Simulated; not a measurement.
## ScPd3N2, from a guessed structure to a relaxed one

It takes space group P6/mmm (No. 191, hexagonal). The conventional cell has a = 5.552 Å, b = 5.552 Å, c = 2.974 Å, α = 90.00°, β = 90.00°, γ = 120.00°. Pd has 4 N at 2.19 Å nearest. Sc has 2 Sc at 2.97 Å nearest. N has 6 Pd at 2.19 Å nearest. Farther neighbours and most contacts between anions are not listed.

```
Pd Sc N
1.0
     5.55178    0.00000    0.00000
    -2.77589    4.80798    0.00000
     0.00000    0.00000    2.97372
Pd Sc N
3 1 2
Cartesian
  -1.3879 2.4040 1.4869
  1.3879 2.4040 1.4869
  2.7759 0.0000 1.4869
  0.0000 0.0000 0.0000
  2.7759 1.6027 0.0000
  0.0000 3.2053 0.0000
```

```
method               : DFT, r2SCAN, plane-wave PAW, files of the set soft_1, scalar-relativistic, no spin, cell and ions relaxed at zero pressure; PAW set soft_1 (and 1 further level or step)
program              : unnamed code
settings of one run  : cutoff 500 eV, 6×6×8 k-mesh, Fermi-Dirac occupations, smearing width 0.05 eV, PAW set soft 1
cost                 : 2 runs, 34 s in all on 4 threads of Arm Neoverse V2, shared host (the runs of this entry)
notes                : This run has no spin polarisation although its electron count is odd. Bands cross the Fermi level, so it is a metal or semimetal at this level. The electron count is odd, which forces that without spin polarisation or a larger cell. The runs have no spin, and magnetism wasn’t tested.
space group, relaxed : P6/mmm
conventional cell    : a = 5.552, b = 5.552, c = 2.974 Å; α = 90.0°, β = 90.0°, γ = 120.0°
volume per atom      : 13.23 Å³ (guess 12.71)
```

ScPd3N2 relaxes to P6/mmm with a = 5.552, b = 5.552 and c = 2.974 Å. The guessed volume was 4 % too small.

[Logs are printed without paths, hosts, clocks, repeated set-up lines and the standing remarks that a program may print on its own settings, such as how far it seeks lower states.]

[Hosts, paths, dates, database ids (printed as entryN), source tags and the programs' standing remarks are cut or masked in the printed files.]
